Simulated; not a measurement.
# What other settings do to the phonons of LiBeF3 (model cell, started as cubic perovskite with Be in the octahedra), part 2 of 2

Aim: a phonon run on LiBeF3 (model cell, started as cubic perovskite with Be in the octahedra) at the usual settings, then tests of other inputs against it.

DFT PBE, scalar-relativistic, plane waves, PAW; PAW set soft_1.

So far, highest frequency on the path or at a solved wavevector (cm⁻¹): step 3 (phonons on a q mesh) 705.

The structure was built from a prototype and need not be the compound's stable phase.

## Step 5: Test: Fermi-Dirac smearing 0.025 eV

The change under test: Fermi-Dirac smearing 0.025 eV. Smearing changes how the states near the Fermi level or the gap screen a displacement. Against the base run the input also has a 2×2×2 q mesh and no typed dielectric and Born tensors.

This step: DFT PBE, scalar-relativistic, plane waves, PAW; PAW set soft_1.

File input.yaml:

```yaml
crystal:
  lattice:
    - [3.497342264, 0.0, 0.0]
    - [0.0, 3.497342264, 0.0]
    - [0.0, 0.0, 3.497342264]
  atoms:
    - { symbol: Li, position: [0.0, 0.0, 0.0] }
    - { symbol: Be, position: [0.5, 0.5, 0.5] }
    - { symbol: F, position: [0.5, 0.5, 0.0] }
    - { symbol: F, position: [0.5, 0.0, 0.5] }
    - { symbol: F, position: [0.0, 0.5, 0.5] }
kpoints:
  mp_grid: { grid: [8, 8, 8] }
hamiltonian:
  xc: pbe
  pseudopotentials: { kind: paw, paw: { folder: soft_1 } }
scf:
  occupations: { method: fermi_dirac, width: 0.025 }
output:
  eigenvalues: true
phonons:
  method: dfpt
  qmesh: [2, 2, 2]
  temperatures: { t_max: 1000, t_step: 50 }
  qpath:
    path:
      - [[0.0, 0.0, 0.0], [0.0, 0.5, 0.0], [0.5, 0.5, 0.0], [0.0, 0.0, 0.0], [0.5, 0.5, 0.5], [0.0, 0.5, 0.0]]
      - [[0.5, 0.5, 0.5], [0.5, 0.5, 0.0]]
    npoints: 10
```

The run is started by

```sh
dft run input.yaml --threads 4 --pin off --max-ram 16384MiB --backend cpu --events-out ev --progress --plain --runs-dir out
```

Numbers of over 12 decimals in the logs are rounded to 6 here.

Output:

```text
[...]
Crystal: 5 atoms, lattice volume = 42.777 Å³
Basis set: ecut = 420 eV, 847 PW (Γ), exchange–correlation on 48×48×48 points (8 copies of the dense FFT grid, shifted against one another)
Bands: 18, of which v1, the nominal top of the filled ones, is band 13 counted from 1 (12 counted from 0)
Symmetry: 48 space group operations
k-points: 35 of 512
[...]
SCF iter   1: F=—  HF=-2728.294854 eV  |F-HF|=—  |Δ(HF+E_count)|=         —  Δρ=6.37e-2  dr2=1.00e0  ethr=3.10e-3  ⟨swp⟩=5.9  Hψ=3043  notcnv=0
[...]
SCF iter   8: F=-2728.417276 eV  HF=-2728.417276 eV  |F-HF|=1.82e-12  |Δ(HF+E_count)|=  4.41e-10  Δρ=9.83e-8  dr2=2.11e-12  ethr=1.00e-12  ⟨swp⟩=10.1  Hψ=3030  notcnv=0
SCF 1 converged in 8 iterations: F = -2728.417276 eV  dr2 = 2.11e-12
[...]
iter 1 solved again at ethr=2.76e-7 eV; its pass at ethr=3.10e-3 eV (dr2=7.18e-5 eV) is discarded
SCF iter   1: F=—  HF=-2728.417276 eV  |F-HF|=—  |Δ(HF+E_count)|=         —  Δρ=4.27e-7  dr2=2.81e-11  ethr=2.76e-7  ⟨swp⟩=2.7  Hψ=4591  notcnv=0
eigensolver tolerance schedule: the retry pair's looser diagonalisation over-reported the residual by 2559885.29 of it (diagonalisation noise at an unbounded share of the residual, at the tolerance the schedule requests for it); recorded, not acted on — ethr = c·dr2/N_el stays at c = 1.0e-1
[...]
SCF iter   2: F=—  HF=-2728.417276 eV  |F-HF|=—  |Δ(HF+E_count)|=   1.85e-7  Δρ=3.18e-7  dr2=1.87e-11  ethr=1.00e-12  ⟨swp⟩=3.0  Hψ=1482  notcnv=0
SCF iter   3: F=-2728.417276 eV  HF=-2728.417276 eV  |F-HF|=0.00e0  |Δ(HF+E_count)|=  5.00e-12  Δρ=1.19e-7  dr2=2.08e-12  ethr=1.00e-12  ⟨swp⟩=1.1  Hψ=1409  notcnv=0
SCF 2 converged in 3 iterations: F = -2728.417276 eV  dr2 = 2.08e-12
k-points: 75 of 512 (irreducible under 8 space group operations, time reversal used)
[...]
SCF iter   3: F=-2728.417276 eV  HF=-2728.417276 eV  |F-HF|=3.18e-12  |Δ(HF+E_count)|=  6.37e-12  Δρ=1.85e-7  dr2=5.95e-12  ethr=1.00e-12  ⟨swp⟩=1.0  Hψ=2925  notcnv=0
SCF 3 converged in 3 iterations: F = -2728.417276 eV  dr2 = 5.95e-12
[...]
SCF converged after 8 iterations
Free energy (F): -2728.417276 eV
[...]
Internal energy: -2728.417276 eV  (E = F + TS)
E sigma→0 (E₀):  -2728.417276 eV
Fermi energy:    6.051154 eV
[...]
--- Band table (eV; the first three rows and the last of 35) ---
  k-point 0: bands = [... 9 lower, 1.2150, 1.4818, 1.4818, 1.4818, 9.7792, 14.7542, 17.5192, 17.5192, ... 1 higher]
  k-point 1: bands = [... 9 lower, 1.1627, 1.2787, 1.4439, 1.4439, 10.0364, 14.9012, 16.2873, 17.3646, ... 1 higher]
  k-point 2: bands = [... 9 lower, 0.9395, 1.0384, 1.4140, 1.4140, 10.7004, 14.9507, 15.3800, 17.0120, ... 1 higher]
  k-point 34: bands = [... 9 lower, 1.0244, 2.2503, 2.2503, 2.2503, 13.8442, 14.5158, 14.5158, 14.5158, ... 1 higher]
[...]
ASR residual: 3.747e-3 → 0.000e0 eV/Å²; symmetrization residual: 9.013e-7 eV/Å²
  ASR residual per site (eV/Å²): 3.74e-4 3.75e-3 1.70e-3 1.70e-3 1.70e-3
[...]
Unit cell's response to a homogeneous field, on a k mesh of 8×8×8: 1 representative field direction (Σ response iterations 7)
  ε∞ (high-frequency dielectric tensor):
        2.171564     0.000000    -0.000000
        0.000000     2.171564     0.000000
        0.000000     0.000000     2.171564
  ε⁰ (static dielectric tensor): not given — the deck does not say what the cell's rigid motions are, and on a molecule in a box or a wire the rigid rotations would enter the sum over the modes at Γ. For a crystal or a slab, whose only rigid motions are the translations, set phonons.rigid_motions: translations.
  Born effective charges Z* (e; rows j = field, columns β = displacement):
    site 0:
         1.18591    0.00000    0.00000
        -0.00000    1.18591    0.00000
         0.00000    0.00000    1.18591
    site 1:
         2.18910    0.00000   -0.00000
        -0.00000    2.18910    0.00000
        -0.00000    0.00000    2.18910
    site 2:
        -0.87562   -0.00000   -0.00000
         0.00000   -0.87562    0.00000
         0.00000    0.00000   -1.62377
    site 3:
        -0.87562   -0.00000   -0.00000
         0.00000   -1.62377    0.00000
         0.00000    0.00000   -0.87562
    site 4:
        -1.62377   -0.00000    0.00000
         0.00000   -0.87562    0.00000
         0.00000    0.00000   -0.87562
  Z* charge neutrality: 5.062e-5 e pre-enforcement
[...]
optical modes at Γ without the LO–TO term, one row a degenerate level:
      ω (cm⁻¹)  modes    IR ((D/Å)²/amu)
       -208.46      3            41.6676
        207.71      3            24.3424
        212.48      3             0.0000
        485.87      3             0.0105
  optical modes at Γ + LO–TO along q̂ = [1.0000, 0.0000, 0.0000]:
      ω (cm⁻¹)  modes    IR ((D/Å)²/amu)
       -208.46      2            27.7784
         87.27      1             0.1614
        207.71      2            16.2283
        212.48      3             0.0000
        485.80      1             0.0029
        485.87      2             0.0070
        705.28      1            21.8426
  optical modes at Γ + LO–TO along q̂ = [0.0000, 1.0000, 0.0000]:
      ω (cm⁻¹)  modes    IR ((D/Å)²/amu)
       -208.46      2            27.7784
         87.27      1             0.1614
        207.71      2            16.2283
        212.48      3             0.0000
        485.80      1             0.0029
        485.87      2             0.0070
        705.28      1            21.8426
  optical modes at Γ + LO–TO along q̂ = [0.0000, 0.0000, 1.0000]:
      ω (cm⁻¹)  modes    IR ((D/Å)²/amu)
       -208.46      2            27.7784
         87.27      1             0.1614
        207.71      2            16.2283
        212.48      3             0.0000
        485.80      1             0.0029
        485.87      2             0.0070
        705.28      1            21.8426
--- Phonons (arbitrary-q DFPT): 4 irreducible q on the 2×2×2 mesh ---
[...]
interpolated dispersion: 63 rows × 15 modes
[...]
```

Elapsed: 50 s, on 4 threads of Arm Neoverse V1, shared host; peak memory 0.59 GiB; 3.2 min of CPU time.

Numbers from this step:

| Quantity | Value |
| --- | --- |
| sum-rule residual before enforcement | 0.003747 eV/Å² |
| miss of the charge sum rule | 5.06e-5 e |

Frequencies (cm⁻¹) solved at each irreducible wavevector; negative means imaginary. Frequencies by wavevector, by row:

```
q in reciprocal lattice units  star  mode 1  mode 2  mode 3  mode 4  mode 13  mode 14  mode 15
                        0 0 0     1  -208.5  -208.5  -208.5       0    485.9    485.9    485.9
                     0 0 -0.5     3  -168.7  -168.7   119.1   119.1    451.3    523.1    657.3
                  0 -0.5 -0.5     3  -170.4  -159.4  -159.4  -151.2    556.7    647.1    647.1
               -0.5 -0.5 -0.5     1  -171.6  -171.6  -171.6  -123.3    573.3    573.3    617.8
```

Without the LO-TO term. Patterns of degenerate modes are one choice out of their space. The modes at Γ (shares of kinetic energy by element, %) (negative means imaginary):

```
mode  frequency (cm⁻¹)  symmetry  Li %  Be %  F %
   1            -208.5       T1u    75     8   17
   2            -208.5       T1u    75     8   17
   3            -208.5       T1u    75     8   17
   4               0.0  acoustic    10    12   78
   5               0.0  acoustic    10    12   78
   6               0.0  acoustic    10    12   78
   7             207.7       T1u    14    75   11
   8             207.7       T1u    14    75   11
   9             207.7       T1u    14    75   11
  10             212.5       T2u     0     0  100
  11             212.5       T2u     0     0  100
  12             212.5       T2u     0     0  100
  13             485.9       T1u     1     5   94
  14             485.9       T1u     1     5   94
  15             485.9       T1u     1     5   94
```

With Fermi-Dirac smearing 0.025 eV the modes at Γ move by less than 0.1 cm⁻¹. The gap is many times the width, so the smearing changes the occupations by next to nothing.

## Step 6: Results

```
highest optical mode at the zone centre (no LO-TO term), base                          : 486 cm⁻¹
lowest optical zone-centre mode, base                                                  : -208 cm⁻¹
highest optical mode at the zone centre (no LO-TO term), Fermi-Dirac smearing 0.025 eV : 486 cm⁻¹
lowest optical zone-centre mode, Fermi-Dirac smearing 0.025 eV                         : -208 cm⁻¹
```

**Reading.** With Anderson mixing at beta 1.5 the run was refused at the start: mixing far too strong. With Fermi-Dirac smearing 0.025 eV the modes at Γ move by less than 0.1 cm⁻¹. The gap is many times the width, so the smearing changes the occupations by next to nothing. The base run itself has imaginary modes: it ran to its end, but the structure is not a minimum. The starting cell was built on a prototype and not taken from a measurement, so the phase need not exist. These are harmonic frequencies at zero temperature: anharmonic shifts, linewidths and thermal expansion are left out.

[Logs are printed without paths, hosts, clocks, repeated set-up lines and the standing remarks that a program may print on its own settings, such as how far it seeks lower states.]

[Hosts, paths, dates, database ids (printed as entryN), source tags and the programs' standing remarks are cut or masked in the printed files.]
